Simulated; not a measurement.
# Rb on Co(0001): change of the work function

How does one ordered layer of Rb (fcc site) change the work function of Co(0001), and what dipole does each adsorbate carry?

Calculated with an electronic-structure code; plane-wave DFT, PBE, built-in PAW.

## 1. Set-up

The cell holds 4 atoms: 4 Co. Cell: a = 2.510 Å, b = 2.510 Å, c = 24.107 Å, α = 90.0°, β = 90.0°, γ = 60.0°. Vacuum lies along c.

Structure file:

```cif
data_structure
_symmetry_space_group_name_H-M 'P 1'
_symmetry_Int_Tables_number 1
_cell_length_a 2.5100
_cell_length_b 2.5100
_cell_length_c 24.1068
_cell_angle_alpha 90.000
_cell_angle_beta 90.000
_cell_angle_gamma 60.000
_cell_volume 131.53
loop_
_atom_site_label
_atom_site_type_symbol
_atom_site_fract_x
_atom_site_fract_y
_atom_site_fract_z
_atom_site_occupancy
Co1 Co 0.66667 0.66667 0.37334 1
Co2 Co 0.00000 0.00000 0.45778 1
Co3 Co 0.66667 0.66667 0.54222 1
Co4 Co 0.00000 0.00000 0.62666 1
```

## 2. The clean slab

The bare slab comes first, as the zero from which every change is counted. The two lowest layers are held at bulk places and the upper ones relax. The dipole correction removes the false field that a one-sided slab makes across the periodic vacuum, so each face gets a flat vacuum level of its own.

Contents of input.yaml:

```yaml
crystal:
  lattice:
    - [2.51, 0.0, 0.0]
    - [1.255, 2.1737237635, 0.0]
    - [0.0, 0.0, 24.10683]
  atoms:
    - { symbol: Co, position: [0.6666666667, 0.6666666667, 0.3733381784], spin: 1.7 }
    - { symbol: Co, position: [0.0, 0.0, 0.4577793928], spin: 1.7 }
    - { symbol: Co, position: [0.6666666667, 0.6666666667, 0.5422206072], spin: 1.7 }
    - { symbol: Co, position: [0.0, 0.0, 0.6266618216], spin: 1.7 }
magnetization:
  spin_polarized: true
kpoints:
  mp_grid: { grid: [14, 14, 1] }
hamiltonian:
  xc: pbe
scf:
  occupations: { method: fermi_dirac, width: 0.1 }
  convergence: { dr2_threshold: 1.0e-08 }
efield:
  axis: 3
  dipole_correction: true
  ramp_position: 0.97
  ramp_width: 0.06
relax:
  f_tol: 0.02
  max_steps: 60
  constraints: [{ sites: [0, 1] }]
output:
  write_potential: true
  write_density: true
  volumetric_format: npy
```

The run is started by

```
dft run input.yaml --threads 4 --pin off --max-ram 12288MiB --backend cpu --events-out ev --progress --plain --runs-dir out
```

Numbers of over 12 decimals in the logs are rounded to 6 here.

Output:

```text
Engine: dft, aarch64-unknown-linux-gnu
Pseudopotentials: kind: paw
Pseudopotential: Co, paw, valence charge 17, recommended cutoff 420 eV (normal), Co.paw
Functional definition: PBE
  parameter kappa = 0.804
  parameter beta = 0.066725
  exchange = pbe_x(kappa = kappa, mu = beta*pi^2/3)
  correlation = pbe_c(beta = beta)
Crystal: 4 atoms, lattice volume = 131.528 Å³
Basis set: ecut = 420 eV, 2559 PW (Γ), exchange–correlation on 36×36×324 points (8 copies of the dense FFT grid, shifted against one another)
Bands: 45, of which v1, the nominal top of the filled ones, is band 34 counted from 1 (33 counted from 0)
Symmetry: 6 space group operations
k-points: 24 of 196 (time reversal used)
Non-local potential: Co, projectors of the file, l = 0: 3, l = 1: 2, l = 2: 3, l = 3: 1
PAW form: soft (Blöchl's): semilocal exchange-correlation on the pseudo side does not see the compensation charge
PAW one-centre angular grid: Co, 590 points (default); XC on 64 Gauss nodes
Initial density: superposition of atomic densities (neutral atoms: chi_scale 0, normalization atom)
Starting moments: Σ|m| = 6.8 μB on 4 of 4 sites
Initial wavefunctions: pseudopotential atomic-orbital guess
Functional: x = pbe(κ = 0.804, μ = 0.219515), c = pbe(β = 0.066725)
SCF iter   1: F=—  HF=-20501.301655 eV  |F-HF|=—  |Δ(HF+E_count)|=         —  Δρ=4.96e-2 (↑1.05e-2 ↓4.96e-2)  dr2=5.46e0  dr2_m=7.33e-1  M=6.868 μB ∫|m|=7.073 μB  β_m=1.00  ethr=3.10e-3  p=0.000 e·Å  D=5.04e-13 V/Å  ΔV_dip=-0.00 eV  dr2_dipole=9.13e-8  V_vac-E_F(+/−)=7.43/7.43 eV  ⟨swp⟩=11.7  Hψ=11324  notcnv=0  defer=18
Mixer restart at iter 1: flushing history
efield: sawtooth ramp at fractional position 0.9700 (set: `efield.ramp_position`, or a place that a band, a saddle search or an elastic batch's reference lends), width 0.0600; the density the first Hamiltonian is built on has a dipole p = 0.000 e·Å; the dipole correction subtracts the counter field D = 5.04e-13 V/Å, which shifts the + side's vacuum level by -0.00 eV against the − side's; the planar-averaged density in the ramp window peaks in size at 9.3e-6 e/Å³
preconditioner: auto → LDOS  [metal: Δε(μ)=0.016 eV  Ē_g=6.897 eV  σ=0.100 eV  W_gap=0.04  n_scr=18 (ndim 8)  ℏωp=19.4 eV  f_vac=0.597  D(μ)=4.52/eV (n_scr^D=18)]
spin=Collinear: LDOS preconditioning applied to the charge; magnetization (m = ρ↑ − ρ↓) channel mixes plain (no charge-response kernel on spin).
SCF iter   2: F=—  HF=-20500.655876 eV  |F-HF|=—  |Δ(HF+E_count)|=   6.46e-1  Δρ=1.22e-2 (↑1.22e-2 ↓7.38e-3)  dr2=4.59e-1  dr2_m=7.10e-2  M=6.883 μB ∫|m|=7.353 μB  β_m=0.34  ethr=3.10e-3  p=-0.000 e·Å  D=-1.63e-5 V/Å  ΔV_dip=0.00 eV  dr2_dipole=1.10e-8  V_vac-E_F(+/−)=6.49/6.49 eV  ⟨swp⟩=2.8  Hψ=3897  notcnv=0  defer=52
density mixer auto → msr1: a metal under ldos (density of states about μ 3.21 of a free-electron gas's, 18 screened modes)
SCF iter   3: F=—  HF=-20501.971549 eV  |F-HF|=—  |Δ(HF+E_count)|=    1.32e0  Δρ=4.67e-3 (↑4.67e-3 ↓4.44e-3)  dr2=8.61e-2  dr2_m=1.49e-2  M=6.885 μB ∫|m|=7.435 μB  β_m=0.48  ethr=6.75e-4  p=-0.000 e·Å  D=-1.71e-5 V/Å  ΔV_dip=0.00 eV  dr2_dipole=5.00e-9  V_vac-E_F(+/−)=5.88/5.88 eV  ⟨swp⟩=3.0  Hψ=3741  notcnv=0  defer=51
SCF iter   4: F=—  HF=-20502.967192 eV  |F-HF|=—  |Δ(HF+E_count)|=         —  Δρ=4.94e-3 (↑4.94e-3 ↓2.72e-3)  dr2=4.38e-2  dr2_m=6.00e-3  M=6.911 μB ∫|m|=7.579 μB  β_m=0.48  ethr=1.27e-4  p=-0.000 e·Å  D=-1.91e-7 V/Å  ΔV_dip=0.00 eV  dr2_dipole=1.53e-8  V_vac-E_F(+/−)=5.25/5.25 eV  ⟨swp⟩=3.2  Hψ=4762  notcnv=0  defer=53
SCF iter   5: F=—  HF=-20503.129318 eV  |F-HF|=—  |Δ(HF+E_count)|=   1.62e-1  Δρ=2.40e-3 (↑1.64e-3 ↓2.40e-3)  dr2=1.32e-2  dr2_m=1.29e-3  M=6.846 μB ∫|m|=7.537 μB  β_m=0.67  ethr=6.44e-5  p=-0.000 e·Å  D=-4.36e-6 V/Å  ΔV_dip=0.00 eV  dr2_dipole=4.66e-10  V_vac-E_F(+/−)=5.09/5.09 eV  ⟨swp⟩=2.3  Hψ=3991  notcnv=0  defer=62
SCF iter   6: F=—  HF=-20503.158768 eV  |F-HF|=—  |Δ(HF+E_count)|=   2.95e-2  Δρ=9.35e-4 (↑7.53e-4 ↓9.35e-4)  dr2=2.47e-3  dr2_m=1.20e-4  M=6.815 μB ∫|m|=7.517 μB  β_m=0.82  ethr=1.94e-5  p=0.000 e·Å  D=1.05e-6 V/Å  ΔV_dip=-0.00 eV  dr2_dipole=6.16e-9  V_vac-E_F(+/−)=5.03/5.03 eV  ⟨swp⟩=2.2  Hψ=3795  notcnv=0  defer=62
SCF iter   7: F=—  HF=-20503.161773 eV  |F-HF|=—  |Δ(HF+E_count)|=   3.00e-3  Δρ=5.24e-4 (↑5.24e-4 ↓4.70e-4)  dr2=9.86e-4  dr2_m=1.08e-5  M=6.800 μB ∫|m|=7.510 μB  β_m=0.72  ethr=3.63e-6  p=-0.000 e·Å  D=-7.13e-6 V/Å  ΔV_dip=0.00 eV  dr2_dipole=4.32e-8  V_vac-E_F(+/−)=5.00/5.00 eV  ⟨swp⟩=2.5  Hψ=4216  notcnv=0  defer=64
SCF iter   8: F=—  HF=-20503.161721 eV  |F-HF|=—  |Δ(HF+E_count)|=   5.22e-5  Δρ=1.95e-4 (↑1.19e-4 ↓1.95e-4)  dr2=6.26e-5  dr2_m=5.90e-6  M=6.798 μB ∫|m|=7.512 μB  β_m=0.69  ethr=1.45e-6  p=0.000 e·Å  D=1.86e-6 V/Å  ΔV_dip=-0.00 eV  dr2_dipole=2.11e-9  V_vac-E_F(+/−)=4.99/4.99 eV  ⟨swp⟩=2.6  Hψ=4109  notcnv=0  defer=65
SCF iter   9: F=—  HF=-20503.161728 eV  |F-HF|=—  |Δ(HF+E_count)|=   7.30e-6  Δρ=4.50e-5 (↑3.21e-5 ↓4.50e-5)  dr2=6.00e-6  dr2_m=5.14e-7  M=6.797 μB ∫|m|=7.513 μB  β_m=0.68  ethr=9.20e-8  p=-0.000 e·Å  D=-8.13e-7 V/Å  ΔV_dip=0.00 eV  dr2_dipole=2.23e-9  V_vac-E_F(+/−)=4.98/4.98 eV  ⟨swp⟩=2.2  Hψ=3176  notcnv=0  defer=65
SCF iter  10: F=—  HF=-20503.161731 eV  |F-HF|=—  |Δ(HF+E_count)|=   2.72e-6  Δρ=1.32e-5 (↑1.16e-5 ↓1.32e-5)  dr2=1.97e-7  dr2_m=1.34e-7  M=6.797 μB ∫|m|=7.513 μB  β_m=0.75  ethr=8.82e-9  p=0.000 e·Å  D=8.33e-7 V/Å  ΔV_dip=-0.00 eV  dr2_dipole=4.08e-11  V_vac-E_F(+/−)=4.98/4.98 eV  ⟨swp⟩=2.4  Hψ=3732  notcnv=0  defer=65
SCF iter  11: F=—  HF=-20503.161731 eV  |F-HF|=—  |Δ(HF+E_count)|=   3.92e-7  Δρ=1.31e-5 (↑4.19e-6 ↓1.31e-5)  dr2=1.86e-7  dr2_m=4.98e-8  M=6.796 μB ∫|m|=7.513 μB  β_m=0.85  ethr=2.89e-10  p=-0.000 e·Å  D=-1.88e-6 V/Å  ΔV_dip=0.00 eV  dr2_dipole=3.56e-9  V_vac-E_F(+/−)=4.98/4.98 eV  ⟨swp⟩=3.0  Hψ=4443  notcnv=0  defer=65
SCF iter  12: F=—  HF=-20503.161731 eV  |F-HF|=—  |Δ(HF+E_count)|=   5.78e-8  Δρ=7.09e-6 (↑4.47e-6 ↓7.09e-6)  dr2=1.24e-7  dr2_m=1.15e-8  M=6.796 μB ∫|m|=7.513 μB  β_m=0.76  ethr=2.74e-10  p=0.000 e·Å  D=3.40e-6 V/Å  ΔV_dip=-0.00 eV  dr2_dipole=1.53e-8  V_vac-E_F(+/−)=4.98/4.98 eV  ⟨swp⟩=2.0  Hψ=3014  notcnv=0  defer=65
SCF iter  13: F=—  HF=-20503.161731 eV  |F-HF|=—  |Δ(HF+E_count)|=   2.41e-8  Δρ=2.28e-6 (↑2.28e-6 ↓2.01e-6)  dr2=1.54e-8  dr2_m=2.06e-9  M=6.796 μB ∫|m|=7.513 μB  β_m=0.68  ethr=1.82e-10  p=-0.000 e·Å  D=-1.36e-6 V/Å  ΔV_dip=0.00 eV  dr2_dipole=1.23e-9  V_vac-E_F(+/−)=4.98/4.98 eV  ⟨swp⟩=2.1  Hψ=3182  notcnv=0  defer=65
[...]
preconditioner: auto → LDOS  [metal: Δε(μ)=0.064 eV  Ē_g=6.722 eV  σ=0.100 eV  W_gap=0.16  n_scr=12 (ndim 8)  ℏωp=19.4 eV  f_vac=0.612  D(μ)=3.70/eV (n_scr^D=16)]
spin=Collinear: LDOS preconditioning applied to the charge; magnetization (m = ρ↑ − ρ↓) channel mixes plain (no charge-response kernel on spin).
SCF iter   2: F=—  HF=-20503.184989 eV  |F-HF|=—  |Δ(HF+E_count)|=   8.78e-5  Δρ=1.22e-4 (↑1.22e-4 ↓1.20e-4)  dr2=2.99e-4  dr2_m=1.19e-6  M=6.772 μB ∫|m|=7.474 μB  β_m=0.31  ethr=1.39e-6  p=0.002 e·Å  D=2.51e-3 V/Å  ΔV_dip=-0.06 eV  dr2_dipole=1.15e-4  V_vac-E_F(+/−)=4.94/5.00 eV  ⟨swp⟩=2.1  Hψ=3197  notcnv=0  defer=79
density mixer auto → msr1: a metal under ldos (density of states about μ 2.81 of a free-electron gas's, 18 screened modes)
SCF iter   3: F=—  HF=-20503.184989 eV  |F-HF|=—  |Δ(HF+E_count)|=   3.76e-8  Δρ=1.23e-4 (↑1.23e-4 ↓6.41e-5)  dr2=7.86e-5  dr2_m=5.03e-6  M=6.772 μB ∫|m|=7.474 μB  β_m=0.43  ethr=4.39e-7  p=0.002 e·Å  D=2.39e-3 V/Å  ΔV_dip=-0.06 eV  dr2_dipole=2.54e-5  V_vac-E_F(+/−)=4.94/4.99 eV  ⟨swp⟩=1.6  Hψ=2360  notcnv=0  defer=79
SCF iter   4: F=—  HF=-20503.185003 eV  |F-HF|=—  |Δ(HF+E_count)|=   1.40e-5  Δρ=5.55e-5 (↑5.01e-5 ↓5.55e-5)  dr2=2.16e-5  dr2_m=2.47e-6  M=6.773 μB ∫|m|=7.475 μB  β_m=0.50  ethr=1.16e-7  p=0.002 e·Å  D=2.44e-3 V/Å  ΔV_dip=-0.06 eV  dr2_dipole=6.12e-6  V_vac-E_F(+/−)=4.93/4.99 eV  ⟨swp⟩=1.9  Hψ=2642  notcnv=0  defer=79
SCF iter   5: F=—  HF=-20503.185011 eV  |F-HF|=—  |Δ(HF+E_count)|=   8.64e-6  Δρ=5.18e-5 (↑5.18e-5 ↓3.23e-5)  dr2=9.20e-7  dr2_m=2.00e-6  M=6.773 μB ∫|m|=7.476 μB  β_m=0.64  ethr=3.18e-8  p=0.002 e·Å  D=2.48e-3 V/Å  ΔV_dip=-0.06 eV  dr2_dipole=2.20e-7  V_vac-E_F(+/−)=4.93/4.99 eV  ⟨swp⟩=2.0  Hψ=3042  notcnv=0  defer=79
SCF iter   6: F=—  HF=-20503.185015 eV  |F-HF|=—  |Δ(HF+E_count)|=   3.55e-6  Δρ=2.49e-5 (↑2.49e-5 ↓7.63e-6)  dr2=7.40e-7  dr2_m=1.74e-7  M=6.774 μB ∫|m|=7.476 μB  β_m=0.62  ethr=1.35e-9  p=0.002 e·Å  D=2.51e-3 V/Å  ΔV_dip=-0.06 eV  dr2_dipole=1.44e-8  V_vac-E_F(+/−)=4.93/4.99 eV  ⟨swp⟩=2.9  Hψ=4244  notcnv=0  defer=79
SCF iter   7: F=—  HF=-20503.185015 eV  |F-HF|=—  |Δ(HF+E_count)|=   1.94e-7  Δρ=8.76e-6 (↑7.69e-6 ↓8.76e-6)  dr2=3.09e-7  dr2_m=2.25e-8  M=6.774 μB ∫|m|=7.476 μB  β_m=0.56  ethr=1.09e-9  p=0.002 e·Å  D=2.51e-3 V/Å  ΔV_dip=-0.06 eV  dr2_dipole=6.05e-8  V_vac-E_F(+/−)=4.93/4.99 eV  ⟨swp⟩=2.1  Hψ=3789  notcnv=0  defer=79
SCF iter   8: F=—  HF=-20503.185015 eV  |F-HF|=—  |Δ(HF+E_count)|=   5.29e-8  Δρ=3.59e-6 (↑3.59e-6 ↓2.00e-6)  dr2=1.11e-8  dr2_m=8.55e-9  M=6.774 μB ∫|m|=7.476 μB  β_m=0.67  ethr=4.54e-10  p=0.002 e·Å  D=2.51e-3 V/Å  ΔV_dip=-0.06 eV  dr2_dipole=7.20e-10  V_vac-E_F(+/−)=4.93/4.99 eV  ⟨swp⟩=2.6  Hψ=3583  notcnv=0  defer=79
SCF iter   9: F=—  HF=-20503.185015 eV  |F-HF|=—  |Δ(HF+E_count)|=   3.42e-8  Δρ=1.91e-6 (↑1.80e-6 ↓1.91e-6)  dr2=1.44e-8  dr2_m=1.35e-9  M=6.774 μB ∫|m|=7.476 μB  β_m=0.54  ethr=1.63e-11  p=0.002 e·Å  D=2.51e-3 V/Å  ΔV_dip=-0.06 eV  dr2_dipole=2.54e-11  V_vac-E_F(+/−)=4.93/4.99 eV  ⟨swp⟩=2.7  Hψ=4102  notcnv=0  defer=79
SCF iter  10: F=—  HF=-20503.185015 eV  |F-HF|=—  |Δ(HF+E_count)|=   3.97e-9  Δρ=6.89e-7 (↑6.89e-7 ↓5.71e-7)  dr2=3.21e-10  dr2_m=3.21e-10  M=6.774 μB ∫|m|=7.476 μB  β_m=0.63  ethr=1.63e-11  p=0.002 e·Å  D=2.51e-3 V/Å  ΔV_dip=-0.06 eV  dr2_dipole=5.23e-12  V_vac-E_F(+/−)=4.93/4.99 eV  ⟨swp⟩=2.1  Hψ=3522  notcnv=0  defer=79
SCF iter  11: F=-20503.185015 eV  HF=-20503.185015 eV  |F-HF|=5.17e-9  |Δ(HF+E_count)|=   5.80e-9  Δρ=8.12e-7 (↑4.94e-7 ↓8.12e-7)  dr2=5.17e-9  dr2_m=1.32e-10  M=6.774 μB ∫|m|=7.476 μB  ethr=1.00e-12  p=0.002 e·Å  D=2.51e-3 V/Å  ΔV_dip=-0.06 eV  dr2_dipole=1.46e-9  V_vac-E_F(+/−)=4.93/4.99 eV  ⟨swp⟩=6.3  Hψ=12694  notcnv=0
SCF 4 converged in 11 iterations: F = -20503.185015 eV  dr2 = 5.17e-9
relax step   4: F+E_penalty+E_count = -20503.18501476 eV  Δ(F+E_penalty+E_count) = -2.550e-4 eV  max|allowed force component| = 6.112e-3 eV/Å  Δτ_max = 0.0078 Å  (11 SCF iters, accepted)
NSCF: frozen V_eff on 24 k-points
the band table was solved once a step of the walk had ended and its energy, with any forces and stress, was formed, with the checks that follow a solve (11858 applications of the Hamiltonian). They found nothing against the state; the energy, forces and stress were not computed again (output.eigenvalues in the input reference)
WARN: The output density's exchange-correlation potential varies sharply where the density is thin. Do not read a vacuum level from v_tot or v_xc, or from such a field of the output density. On a cell that repeats whose density bears no net charge and no dipole along the vacuum's axis use v_es (v_loc + v_h of the components); under efield.dipole_correction with no amplitude use v_es + v_field, which holds any externa [...]
SCF converged after 11 iterations
Magnetization: 6.7737 μB (37.3869 up, 30.6131 down)
Absolute magnetization: 7.4788 μB (∫|ρ↑−ρ↓|, with the PAW one-centre terms)
Spin contamination: 0.1479 ħ² per cell (⟨S²⟩ above its minimum at these occupations)
Per-site moments (μB) at R_I (Å): [(1.806746, 1.030734), (1.746841, 1.030734), (1.732019, 1.000957), (1.780767, 1.000957)]
Free energy (F): -20503.185015 eV
Harris-Foulkes:  -20503.185015 eV  (|F-HF|=5.17e-9)
Internal energy: -20503.056442 eV  (E = F + TS)
E sigma→0 (E₀):  -20503.120729 eV
Entropy (-TS):   -0.128572 eV (-32.143 meV/atom)
Fermi energy:    2.952847 eV
Dipole field:    D = 0.002571 V/Å  (p = 0.001869 e·Å, saw-weighted, corrected)
Work function:   Φ+ = 4.9295 eV   Φ− = 4.9915 eV
Levels:          The Fermi level and band energies are counted from a zero that moves with the ramp; work functions are not
--- Per-component energies (eV) ---
  E_band       = -2041.884007
  E_kinetic    = 1808.885659
  E_local      = -151295.516245  (includes V_loc(G=0)·N_el)
  E_nonlocal   = 1821.401989
  E_hartree    = 74199.135592
  E_xc         = -632.266264
  E_vxc        = -815.559016  (∫ρ·V_xc dr)
  E_paw        = -6063.666947  (= ΣΔE_a)
  E_vpaw       = -1959.374113  (= ΣTr[D̂ρ^β])
  E_aug_tail   = 0.000301  (compensation charges beyond the density's cutoff)
  E_efield     = 0.000002  (sawtooth field / dipole correction)
  E_vefield    = 0.002948  (∫n·V_field dr)
  E_ewald      = 59658.969469
  E_smearing   = -0.128572  (= −TS)
  E_closure    = -0.000000  (closes the sum)
  Σ components = -20503.185015   (vs F -20503.185015, Δ=0.00e0)
--- Forces (eV/Å), atoms counted from 1 ---
  atom   1  Co     0.00000000     0.00000000     0.49639002
  atom   2  Co    -0.00000000     0.00000000    -0.49476534
  atom   3  Co     0.00000000    -0.00000000     0.00447076
  atom   4  Co     0.00000000    -0.00000000    -0.00611239
  max |Σ_I F_I| component: 1.69e-5 eV/Å
--- Band table (eV; the first three rows and the last of 48) ---
  k-point 0 ↑: bands = [... 30 lower, 0.6085, 1.1345, 1.1345, 1.5275, 1.5275, 1.8880, 1.8880, 2.0261, ... 7 higher]
  k-point 1 ↑: bands = [... 30 lower, 0.6754, 1.0700, 1.1111, 1.4478, 1.5110, 1.5771, 1.7882, 1.8878, ... 7 higher]
  k-point 2 ↑: bands = [... 30 lower, 0.8513, 0.8617, 1.1005, 1.1098, 1.4364, 1.4794, 1.8850, 1.9938, ... 7 higher]
  k-point 23 ↓: bands = [... 30 lower, 3.1175, 3.6966, 3.7526, 3.7979, 3.9285, 3.9879, 7.8890, 8.4576, ... 7 higher]
--- Relaxed structure (4 steps of the walk, 4 accepted, 0 SCFs on fresh bases) ---
  F+E_penalty+E_count = -20503.18501476 eV   max|allowed force component| = 6.112e-3 eV/Å
  atoms:
    - { symbol: Co, position: [0.666667, 0.666667, 0.373338] }
    - { symbol: Co, position: [0.0, 0.0, 0.4577793928] }
    - { symbol: Co, position: [0.666667, 0.666667, 0.542676] }
    - { symbol: Co, position: [-3.999945413787103e-18, 0, 0.623413] }
```

Elapsed: 34 s, on 4 threads of Arm Neoverse V2, shared host; peak memory 0.55 GiB; 2.2 min of CPU time.

Step by step:

| step | energy less that of the first step (eV) | largest force component (eV/Å) |
| --- | --- | --- |
| 1 | 0.0000 | 0.4824 |
| 2 | -0.0152 | 0.3175 |
| 3 | -0.0230 | 0.0621 |
| 4 | -0.0233 | 0.0061 |

Forces are held to the 6 operations that the run works with; a distortion that breaks them can't arise in this run.

The atoms that moved most (Å):

| atom | dx | dy | dz | length |
| --- | --- | --- | --- | --- |
| Co4 | 0.000 | 0.000 | -0.078 | 0.078 |
| Co3 | 0.000 | 0.000 | 0.011 | 0.011 |

The relaxed structure:

```xyz
4
Lattice="2.5100 0.0000 0.0000 1.2550 2.1737 0.0000 0.0000 0.0000 24.1068" Properties=species:S:1:pos:R:3
Co    2.5100    1.4491    9.0000
Co    0.0000    0.0000   11.0356
Co    2.5100    1.4491   13.0822
Co    0.0000    0.0000   15.0285
```

This step gave:

* energy at zero smearing: -20503.1207 eV
* total moment: 6.774 μB
* site moments: 1.807, 1.747, 1.732, 1.781 μB
* work function, upper face: 4.929 eV
* work function, lower face: 4.991 eV
* dipole along the normal: 0.001869 e·Å
* step between the vacuum levels: -0.06197 eV

Running mean over 2.03561 Å of the planar mean; the ramp of the sawtooth is left out. Electron's electrostatic potential energy less the Fermi level against z:

z (Å), electron's electrostatic potential energy less the Fermi level (eV) and a bar from the least value:
```
      3.0        5.0 ##############################
      3.5        5.0 ##############################
      4.0        5.0 ##############################
      4.5        5.0 ##############################
      5.0        5.0 ##############################
      5.5        5.0 ##############################
      6.0        4.9 ##############################
      6.5        4.8 ##############################
      7.0        4.2 #############################
      7.5        1.9 ########################
      8.0       -3.5 ###############
      8.5       -8.6 #####
      9.0      -10.3 ##
      9.5      -10.5 ##
     10.0      -10.5 ##
     10.5      -10.5 ##
     11.0      -10.6 ##
     11.5      -10.5 ##
     12.0      -10.4 ##
     12.5      -10.5 ##
     13.0      -10.6 ##
     13.5      -11.1 #
     14.0      -11.5 
     14.5      -11.2 #
     15.0      -10.4 ##
     15.5       -8.8 #####
     16.0       -3.8 ##############
     16.5        1.7 ########################
     17.0        4.1 ############################
     17.5        4.7 #############################
     18.0        4.9 ##############################
     18.5        4.9 ##############################
     19.0        4.9 ##############################
     19.5        4.9 ##############################
     20.0        4.9 ##############################
     20.5        4.9 ##############################
     21.0        4.9 ##############################
```

Site moment by atom:

| atom | site moment (μB) |
| --- | --- |
| Co1 | 1.81 |
| Co2 | 1.75 |
| Co3 | 1.73 |
| Co4 | 1.78 |

The relaxation took 4 steps and lowered the energy by 0.023 eV; the largest force on the free atoms ends at 0.0061 eV/Å.

The work function of the upper face is 4.93 eV.

[end of part 1 of 4]

[Logs are printed without paths, hosts, clocks, repeated set-up lines and the standing remarks that a program may print on its own settings, such as how far it seeks lower states.]

[Hosts, paths, dates, database ids (printed as entryN), source tags and the programs' standing remarks are cut or masked in the printed files.]

[Maps of the electrostatic potential energy from the program leave out the sawtooth potential of an applied field or a dipole correction, so their vacuum need not be flat; planar profiles and work functions include it.]
